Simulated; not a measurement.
# Magnetoresistance across the layers: Cu(100) / 4 Ni(100) / 1 Cu(100) / 4 Ni(100) / Cu(100)

How do magnetoresistance and coupling change with the spacer in Cu(100) / 4 Ni(100) / 1 Cu(100) / 4 Ni(100) / Cu(100)?

Program: an electronic-structure code. Level of theory: plane-wave DFT, PBE, PAW files, collinear spin; ballistic transport by layer matching (Landauer), zero bias; PAW set soft_1. Results are calculated unless marked as measured.

This is a report of a sequence of runs, with most program output left out.

**1. Set-up**

The cell holds 20 atoms: 12 Cu and 8 Ni. Its edges and angles: a = 2.556 Å, b = 2.556 Å, c = 35.085 Å, α = 90.0°, β = 90.0°, γ = 90.0°. It derives from Cu and Ni. Regions: lead, 11 atoms (11 Cu); films, 9 atoms (8 Ni and 1 Cu). The structure is stacked along c, and the current runs across the ab planes.

**2. Parallel, 1-layer spacer**

Two magnetic films with parallel starting moments sit in the lead. A narrow smearing and a dense mesh are used since the coupling energy is a small difference of large numbers. Energies from -0.27 to 0.27 eV in steps of 0.036 eV cover the slope of the Fermi function at 300 K, so the program can form a conductance.

The input, input.yaml:

```yaml
crystal:
  lattice:
    - [2.5561627297, 0.0, 0.0]
    - [0.0, 2.5561627297, 0.0]
    - [0.0, 0.0, 35.0853145814]
  atoms:
    - { symbol: Cu, position: [0.0, 0.0, 0.0257583553] }
    - { symbol: Cu, position: [0.5, 0.5, 0.077275066] }
    - { symbol: Cu, position: [0.0, 0.0, 0.1287917767] }
    - { symbol: Cu, position: [0.5, 0.5, 0.1803084873] }
    - { symbol: Cu, position: [0.0, 0.0, 0.231825198] }
    - { symbol: Ni, position: [0.5, 0.5, 0.2814460203], spin: 1.0 }
    - { symbol: Ni, position: [0.0, 0.0, 0.3291709543], spin: 1.0 }
    - { symbol: Ni, position: [0.5, 0.5, 0.3768958883], spin: 1.0 }
    - { symbol: Ni, position: [0.0, 0.0, 0.4246208223], spin: 1.0 }
    - { symbol: Cu, position: [0.5, 0.5, 0.4742416447] }
    - { symbol: Ni, position: [0.0, 0.0, 0.523862467], spin: 1.0 }
    - { symbol: Ni, position: [0.5, 0.5, 0.571587401], spin: 1.0 }
    - { symbol: Ni, position: [0.0, 0.0, 0.619312335], spin: 1.0 }
    - { symbol: Ni, position: [0.5, 0.5, 0.667037269], spin: 1.0 }
    - { symbol: Cu, position: [0.0, 0.0, 0.7166580913] }
    - { symbol: Cu, position: [0.5, 0.5, 0.768174802] }
    - { symbol: Cu, position: [0.0, 0.0, 0.8196915127] }
    - { symbol: Cu, position: [0.5, 0.5, 0.8712082233] }
    - { symbol: Cu, position: [0.0, 0.0, 0.922724934] }
    - { symbol: Cu, position: [0.5, 0.5, 0.9742416447] }
magnetization:
  spin_polarized: true
kpoints:
  mp_grid: { grid: [16, 16, 1] }
hamiltonian:
  xc: pbe
  pseudopotentials: { kind: paw, paw: { folder: soft_1 } }
scf:
  occupations: { method: fermi_dirac, width: 0.05 }
output:
  transmission:
    leads: [[0, 1]]
    kmesh: [24, 24]
    e_range: [-0.27, 0.27]
    de: 0.036
  write_potential: true
  write_density: true
  volumetric_format: npy
```

The run is started by

```console
dft run input.yaml --threads 8 --pin off --max-ram 15360MiB --backend cpu --events-out ev --progress --plain --runs-dir out
```

Elapsed: 3.7 min, on 8 threads of Intel Xeon Platinum 8375C at 2.90GHz (Ice Lake), shared host; peak memory 4.5 GiB.

Numbers from this step:

```
free energy                                                                : -126219.8394 eV
energy at zero smearing                                                    : -126219.7683 eV
Fermi energy                                                               : 16.86 eV
magnetization                                                              : 4.362 μB
absolute magnetization                                                     : 5.131 μB
cell area                                                                  : 6.534 Å²
step of the lead's potential                                               : 0.8 meV
ballistic conductance of the lead                                          : 1.08e15 S/m²
estimated errors of the lead's conductance                                 : 0, 4.5, 0.1 % (band edges, k-mesh, distance from neutral)
lead conductance per cell                                                  : 0.9128 G₀
conductance of the junction                                                : 7.74e14 S/m²
junction conductance per cell                                              : 0.6531 G₀
estimated errors of the junction's conductance                             : 0, 0, 3.8, 0.4, 0.1 % (energy step, band edges, k-mesh, leads' steps, distance from neutral)
area resistance that the stack adds (contact term taken off, spin by spin) : 0.2827 fΩ m²
```

Per spin. The transmission, zone mean by energy, zero at the Fermi level:

```
energy (eV)   T up  T down
     -0.270  0.679   0.434
     -0.234  0.682   0.480
     -0.198  0.672   0.514
     -0.162  0.700   0.501
     -0.126  0.730   0.592
     -0.090  0.745   0.536
     -0.054  0.755   0.534
     -0.018  0.760   0.549
      0.018  0.764   0.555
      0.054  0.769   0.546
      0.090  0.772   0.526
      0.126  0.770   0.566
      0.162  0.779   0.561
      0.198  0.777   0.579
      0.234  0.789   0.620
      0.270  0.794   0.647
```

Per spin. The open channels, zone mean, lead up = lead down by energy, zero at the Fermi level:

```
energy (eV)  open channels, zone mean, lead up = lead down
     -0.270                                          0.877
     -0.234                                          0.863
     -0.198                                          0.863
     -0.162                                          0.891
     -0.126                                          0.898
     -0.090                                          0.898
     -0.054                                          0.911
     -0.018                                          0.911
      0.018                                          0.911
      0.054                                          0.925
      0.090                                          0.925
      0.126                                          0.939
      0.162                                          0.939
      0.198                                          0.939
      0.234                                          0.939
      0.270                                          0.939
```

Transmission over k1 and k2. At -0.0180 eV from the Fermi level (the log's summary may quote the solved energy on the other side of it), spin up.

log10 of the mean of each cell; the least values stand at a floor. Values, 12 rows by 16 columns:
```
-6.0 -1.8 -0.5 -0.3 -0.4 -0.3 -0.3 -0.1  0.0 -0.2 -0.3 -0.4 -0.3 -0.4 -0.7 -2.1
-3.8 -0.3  0.0  0.0  0.0  0.0  0.0  0.0  0.0  0.0  0.0  0.0  0.0  0.0 -0.1 -0.6
-4.4 -0.2  0.0  0.0  0.0  0.0  0.0  0.0  0.0  0.0  0.0  0.0  0.0  0.0  0.0 -0.5
-5.0 -0.2  0.0  0.0  0.0  0.0  0.0  0.0  0.0  0.0  0.0  0.0  0.0  0.0  0.0 -0.5
-3.8 -0.2  0.0  0.0  0.0  0.0  0.0  0.0  0.0  0.0  0.0  0.0  0.0  0.0  0.0 -0.5
-0.5  0.0  0.0  0.0  0.0  0.0  0.0  0.0  0.0  0.0  0.0  0.0  0.0  0.0  0.0  0.0
-0.8 -0.1  0.0  0.0  0.0  0.0  0.0  0.0  0.0  0.0  0.0  0.0  0.0  0.0  0.0 -0.2
-4.5 -0.2  0.0  0.0  0.0  0.0  0.0  0.0  0.0  0.0  0.0  0.0  0.0  0.0  0.0 -0.5
-6.0 -0.3  0.0  0.0  0.0  0.0  0.0  0.0  0.0  0.0  0.0  0.0  0.0  0.0  0.0 -0.6
-3.7 -0.2  0.0  0.0  0.0  0.0  0.0  0.0  0.0  0.0  0.0  0.0  0.0  0.0  0.0 -0.5
-6.0 -0.7 -0.1  0.0  0.0  0.0  0.0  0.0  0.0  0.0  0.0  0.0  0.0  0.0 -0.2 -1.0
-6.0 -6.0 -3.8 -3.6 -6.0 -4.7 -3.8 -0.5 -0.3 -0.8 -4.3 -5.0 -4.4 -3.5 -6.0 -6.0
```
Columns: k1 (b1) from -0.5 to 0.458; rows upwards: k2 (b2) from -0.5 to 0.458.

Open channels over k1 and k2. At -0.0180 eV from the Fermi level (the log's summary may quote the solved energy on the other side of it), spin up.

Values, 12 rows by 16 columns, each cell a mean:
```
0.00 0.33 0.67 1.00 1.00 1.00 1.00 1.00 1.00 1.00 1.00 1.00 1.00 1.00 0.50 0.17
0.17 0.83 1.00 1.00 1.00 1.00 1.00 1.00 1.00 1.00 1.00 1.00 1.00 1.00 1.00 0.67
0.33 1.00 1.00 1.00 1.00 1.00 1.00 1.00 1.00 1.00 1.00 1.00 1.00 1.00 1.00 1.00
1.00 1.00 1.00 1.00 1.00 1.00 1.00 1.00 1.00 1.00 1.00 1.00 1.00 1.00 1.00 1.00
1.00 1.00 1.00 1.00 1.00 1.00 1.00 1.00 1.00 1.00 1.00 1.00 1.00 1.00 1.00 1.00
0.33 1.00 1.00 1.00 1.00 1.00 1.00 1.00 1.00 1.00 1.00 1.00 1.00 1.00 1.00 1.00
0.33 1.00 1.00 1.00 1.00 1.00 1.00 1.00 1.00 1.00 1.00 1.00 1.00 1.00 1.00 1.00
1.67 1.00 1.00 1.00 1.00 1.00 1.00 1.00 1.00 1.00 1.00 1.00 1.00 1.00 1.00 1.00
0.33 1.00 1.00 1.00 1.00 1.00 1.00 1.00 1.00 1.00 1.00 1.00 1.00 1.00 1.00 1.00
0.33 1.00 1.00 1.00 1.00 1.00 1.00 1.00 1.00 1.00 1.00 1.00 1.00 1.00 1.00 1.00
0.00 0.67 1.00 1.00 1.00 1.00 1.00 1.00 1.00 1.00 1.00 1.00 1.00 1.00 1.00 0.33
0.00 0.00 0.17 0.50 0.50 1.17 1.17 0.50 0.50 0.50 1.50 0.83 0.50 0.50 0.00 0.00
```
Columns: k1 (b1) from -0.5 to 0.458; rows upwards: k2 (b2) from -0.5 to 0.458.

The lead's potential steps by 0.8 meV from period to period, small in itself. The program estimates the junction's conductance to 3.8 % from the k-mesh, 0.1 % from the leads' distance from neutral and 0.4 % from their steps.

By hand: 1/G − 1/G_lead = 1/0.7745 − 1/1.082 = 0.367 fΩ m² with G in 10¹⁵ S/m²; the program, which takes the two spins apart, gives 0.283.

**3. Antiparallel, 1-layer spacer, alignment antiparallel**

The second film's moments are reversed.

Edit input.yaml of step 2 so:

```diff
@@ -16,6 +16,6 @@
     - { symbol: Cu, position: [0.5, 0.5, 0.4742416447] }
-    - { symbol: Ni, position: [0.0, 0.0, 0.523862467], spin: 1.0 }
-    - { symbol: Ni, position: [0.5, 0.5, 0.571587401], spin: 1.0 }
-    - { symbol: Ni, position: [0.0, 0.0, 0.619312335], spin: 1.0 }
-    - { symbol: Ni, position: [0.5, 0.5, 0.667037269], spin: 1.0 }
+    - { symbol: Ni, position: [0.0, 0.0, 0.523862467], spin: -1.0 }
+    - { symbol: Ni, position: [0.5, 0.5, 0.571587401], spin: -1.0 }
+    - { symbol: Ni, position: [0.0, 0.0, 0.619312335], spin: -1.0 }
+    - { symbol: Ni, position: [0.5, 0.5, 0.667037269], spin: -1.0 }
     - { symbol: Cu, position: [0.0, 0.0, 0.7166580913] }
@@ -44 +44,2 @@
   volumetric_format: npy
+  elf: true
```

The job ended after 5.8 min (8 threads; peak memory 4.6 GiB).

Numbers from this step:

```yaml
free_energy: -126219.8362 eV
energy_at_zero_smearing: -126219.7689 eV
fermi_energy: 16.85 eV
absolute_magnetization: 5.088 μB
step_of_the_lead_s_potential: 1.2 meV
estimated_errors_of_the_lead_s_conductance: 0, 4.6, 0.1 % (band edges, k-mesh, distance from neutral)
lead_conductance_per_cell: 0.9125 G₀
conductance_of_the_junction: 6.65e14 S/m²
junction_conductance_per_cell: 0.5605 G₀
estimated_errors_of_the_junction_s_conductance: 0.1, 0, 6.6, 0.8, 0.1 % (energy step, band edges, k-mesh, leads' steps, distance from neutral)
area_resistance_that_the_stack_adds_contact_term_taken_off_spin_by_spin: 0.5804 fΩ m²
```

Per spin. Transmission, zone mean, T up = T down against energy, zero at the Fermi level:

```
energy (eV)  transmission, zone mean, T up = T down
     -0.270                                   0.449
     -0.234                                   0.439
     -0.198                                   0.439
     -0.162                                   0.488
     -0.126                                   0.535
     -0.090                                   0.551
     -0.054                                   0.576
     -0.018                                   0.563
      0.018                                   0.557
      0.054                                   0.551
      0.090                                   0.544
      0.126                                   0.553
      0.162                                   0.610
      0.198                                   0.628
      0.234                                   0.618
      0.270                                   0.667
```

Transmission over k1 and k2. At -0.0180 eV from the Fermi level (the log's summary may quote the solved energy on the other side of it), spin up.

Ten even steps from '0' (0.000) to '9' (1.000):
```
000000000000300000000000
000621259482228495212600
006889364038783046398860
002888999909990999988820
001989999909990999998910
002399999929992999999320
005699999979997999999650
009499999999899999999490
004099999994849999999040
008300279991919997200380
002899999416961499999820
032799998899999889999723
002899999416961499999820
008300279991919997200380
004099999994849999999040
009499999999899999999490
005699999979997999999650
002399999929992999999320
001989999909990999998910
002888999909990999988820
006889364038783046398860
000621259482228495212600
000000000000300000000000
000000000000000000000000
```
Columns: k1 (b1) from -0.5 to 0.458; rows upwards: k2 (b2) from -0.5 to 0.458.

Transmission over k1 and k2. At -0.0180 eV from the Fermi level (the log's summary may quote the solved energy on the other side of it), spin down.

Values, 12 rows by 16 columns, each cell a mean:
```
0.000 0.024 0.241 0.101 0.164 0.406 0.291 0.215 0.243 0.311 0.310 0.349 0.097 0.111 0.212 0.012
0.003 0.278 0.880 0.899 0.697 0.760 0.392 0.664 0.876 0.420 0.578 0.788 0.731 0.880 0.730 0.144
0.001 0.127 0.740 0.946 0.991 0.992 0.725 0.685 0.967 0.430 0.997 0.994 0.983 0.920 0.505 0.065
0.000 0.503 0.707 0.988 0.990 0.987 0.941 0.904 0.930 0.872 0.990 0.987 0.993 0.981 0.633 0.252
0.002 0.425 0.288 0.520 0.710 0.936 0.968 0.537 0.732 0.751 0.972 0.895 0.604 0.504 0.336 0.216
0.064 0.219 0.854 0.965 0.955 0.925 0.645 0.706 0.890 0.645 0.755 0.938 0.959 0.969 0.608 0.205
0.003 0.348 0.564 0.498 0.680 0.909 0.671 0.456 0.766 0.509 0.801 0.868 0.574 0.487 0.578 0.178
0.003 0.461 0.494 0.993 0.992 0.988 0.972 0.792 0.827 0.884 0.975 0.990 0.994 0.987 0.396 0.234
0.000 0.262 0.652 0.975 0.995 0.988 0.831 0.791 0.959 0.642 0.995 0.990 0.993 0.962 0.467 0.131
0.004 0.138 0.907 0.884 0.965 0.987 0.671 0.644 0.973 0.340 0.989 0.982 0.942 0.862 0.694 0.075
0.000 0.224 0.681 0.574 0.389 0.676 0.353 0.556 0.504 0.570 0.392 0.651 0.374 0.567 0.607 0.112
0.000 0.000 0.003 0.005 0.000 0.001 0.004 0.005 0.125 0.003 0.005 0.000 0.001 0.007 0.000 0.000
```
Columns: k1 (b1) from -0.5 to 0.458; rows upwards: k2 (b2) from -0.5 to 0.458.

Spin density in the ca plane at fractional y = 0.000, with atoms of Cu and Ni within 0.2 Å of it.

Ten even steps from '0' (-2.1 e/Å³) to '9' (2.0 e/Å³), each cell a mean:
```
55555555557855555556755555554235555554234555
55555555555555555555555555554445555554445555
55555555555555555555555555555555555555555555
55555555555555555555555555555555555555555555
55555555555555555555555555555555555555555555
55555555555555555555555555555445555555445555
55555555556655555556655555554345555554334555
55555555558955555557855555554124555554014555
```
Columns run along c (16.0 Å, from fractional 0.22 to 0.68 of the cell), rows up along a (2.6 Å). Atoms in or near the plane, at fractional coordinates: Cu at (0.23, 0.00), Ni at (0.33, 0.00), Ni at (0.42, 0.00), Ni at (0.52, 0.00), Ni at (0.62, 0.00).

Electrostatic potential energy in the ca plane at fractional y = 0.000, with atoms of Cu and Ni within 0.2 Å of it. With pseudopotentials it is smooth inside the atoms' cores, unlike the true potential.

Values in eV, 5 rows by 16 columns, each cell a mean:
```
 19   6   4  14  15   4   5  19 -11 -26  18  16 -31  -5  19   3
 18  15   5  17  17   6  14  18  11   7  18  17   5  13  17  15
 17  18  16  17  17  16  17  17  17  16  17  17  16  17  17  18
 18  11  -1  16  17  -1  10  18   3  -6  18  17  -9   7  18  11
 19   6  11  13  14  10   5  19 -17 -32  17  15 -37 -10  19  -2
```
Columns run along c (16.0 Å, from fractional 0.46 to 0.92 of the cell; values clipped at the 3rd and 97th percentile), rows up along a (2.6 Å). Atoms in or near the plane, at fractional coordinates: Ni at (0.52, 0.00), Ni at (0.62, 0.00), Cu at (0.72, 0.00), Cu at (0.82, 0.00).

Valence density in the ca plane at fractional y = 0.000, with atoms of Cu and Ni within 0.2 Å of it. It is the smooth field of the valence electrons, not physical close to the nuclei.

Ten steps, logarithmic in the rise over the least value, from '0' (0 e/Å³) to '9' (51 e/Å³), each cell a mean:
```
00003786200002687300001488510000048851000014
00001453100001354100000245200000024520000002
00000111000000111000000011000000001100000000
00000000000000000000000000000000000000000000
00000000000000000000000000000000000000000000
00001232000000232100000133100000013310000001
00002675200001576200000377410000037741000003
00003897300002798400001599610000159961000015
```
Columns run along c (16.0 Å, from fractional 0.46 to 0.92 of the cell), rows up along a (2.6 Å). Atoms in or near the plane, at fractional coordinates: Ni at (0.52, 0.00), Ni at (0.62, 0.00), Cu at (0.72, 0.00), Cu at (0.82, 0.00).

The conductance of the junction is 6.6e14 S/m², 14 % under the 7.7e14 S/m² of the last finished run.

**4. Magnetoresistance, 1-layer spacer**

This step: plane-wave DFT, PBE, PAW files, collinear spin; ballistic transport by layer matching (Landauer), zero bias; (parallel - antiparallel) / antiparallel conductance; PAW set soft_1.

This step gave:

| Item | Value |
| --- | --- |
| parallel | 7.74e14 |
| antiparallel | 6.65e14 |
| magnetoresistance | 16.53 % |

Parallel films pass 0.774 and antiparallel ones 0.665×10¹⁵ S/m², a magnetoresistance of 17 %: one spin passes both films easily only when they are parallel.

**5. Coupling energy, 1-layer spacer**

This step: plane-wave DFT, PBE, PAW files, collinear spin; ballistic transport by layer matching (Landauer), zero bias; (E parallel - E antiparallel) / 2A, printed in mJ/m^2; PAW set soft_1.

This step gave:

| Quantity | Value |
| --- | --- |
| E parallel less E antiparallel | 5.84e-4 eV |
| coupling of the two films | 0.7159 mJ/m² |

The antiparallel state lies lower, by 0.58 meV per cell, too little to trust at these settings.

**6. Parallel, 2-layer spacer, spacer layers 2**

The spacer grows to 2 layers, parallel moments first.

This step: plane-wave DFT, PBE, PAW files, collinear spin; ballistic transport by layer matching (Landauer), zero bias; PAW set soft_1.

System of this step: Cu(100) / 4 Ni(100) / 2 Cu(100) / 4 Ni(100) / Cu(100). The cell holds 20 atoms: 12 Cu and 8 Ni. Cell: a = 2.556 Å, b = 2.556 Å, c = 35.085 Å, α = 90.0°, β = 90.0°, γ = 90.0°. It derives from Cu and Ni. Regions: lead, 10 atoms (10 Cu); films, 10 atoms (8 Ni and 2 Cu). The structure is stacked along c, and the current runs across the ab planes.

Edit input.yaml of step 3 so:

```diff
@@ -16,7 +16,7 @@
     - { symbol: Cu, position: [0.5, 0.5, 0.4742416447] }
-    - { symbol: Ni, position: [0.0, 0.0, 0.523862467], spin: -1.0 }
-    - { symbol: Ni, position: [0.5, 0.5, 0.571587401], spin: -1.0 }
-    - { symbol: Ni, position: [0.0, 0.0, 0.619312335], spin: -1.0 }
-    - { symbol: Ni, position: [0.5, 0.5, 0.667037269], spin: -1.0 }
-    - { symbol: Cu, position: [0.0, 0.0, 0.7166580913] }
+    - { symbol: Cu, position: [0.0, 0.0, 0.5257583553] }
+    - { symbol: Ni, position: [0.5, 0.5, 0.5753791777], spin: 1.0 }
+    - { symbol: Ni, position: [0.0, 0.0, 0.6231041117], spin: 1.0 }
+    - { symbol: Ni, position: [0.5, 0.5, 0.6708290457], spin: 1.0 }
+    - { symbol: Ni, position: [0.0, 0.0, 0.7185539797], spin: 1.0 }
     - { symbol: Cu, position: [0.5, 0.5, 0.768174802] }
@@ -44,2 +44 @@
   volumetric_format: npy
-  elf: true
```

It took 3.7 min on 8 threads; peak memory 4.5 GiB; 25 min of CPU time.

This step gave:

- free energy: -126219.8701 eV
- energy at zero smearing: -126219.8024 eV
- magnetization: 4.218 μB
- absolute magnetization: 5.005 μB
- step of the lead's potential: 4.8 meV
- estimated errors of the lead's conductance: 0, 4.5, 0.1 % (band edges, k-mesh, distance from neutral)
- lead conductance per cell: 0.9130 G₀
- conductance of the junction: 7.59e14 S/m²
- junction conductance per cell: 0.6404 G₀
- estimated errors of the junction's conductance: 0, 0, 4.1, 2.2, 0.1 % (energy step, band edges, k-mesh, leads' steps, distance from neutral)
- area resistance that the stack adds (contact term taken off, spin by spin): 0.2966 fΩ m²

Per spin. The transmission, zone mean by energy, zero at the Fermi level:

```
energy (eV)   T up  T down
     -0.270  0.682   0.405
     -0.234  0.685   0.453
     -0.198  0.684   0.451
     -0.162  0.703   0.511
     -0.126  0.723   0.524
     -0.090  0.739   0.513
     -0.054  0.749   0.516
     -0.018  0.755   0.517
      0.018  0.772   0.547
      0.054  0.765   0.524
      0.090  0.769   0.488
      0.126  0.780   0.485
      0.162  0.785   0.543
      0.198  0.774   0.592
      0.234  0.792   0.559
      0.270  0.791   0.669
```

The conductance of the junction is 7.6e14 S/m², 14 % over the 6.6e14 S/m² of the last finished run.

[end of part 1 of 2]

[Logs are printed without paths, hosts, clocks, repeated set-up lines and the standing remarks that a program may print on its own settings, such as how far it seeks lower states.]

[Hosts, paths, dates, database ids (printed as entryN), source tags and the programs' standing remarks are cut or masked in the printed files.]
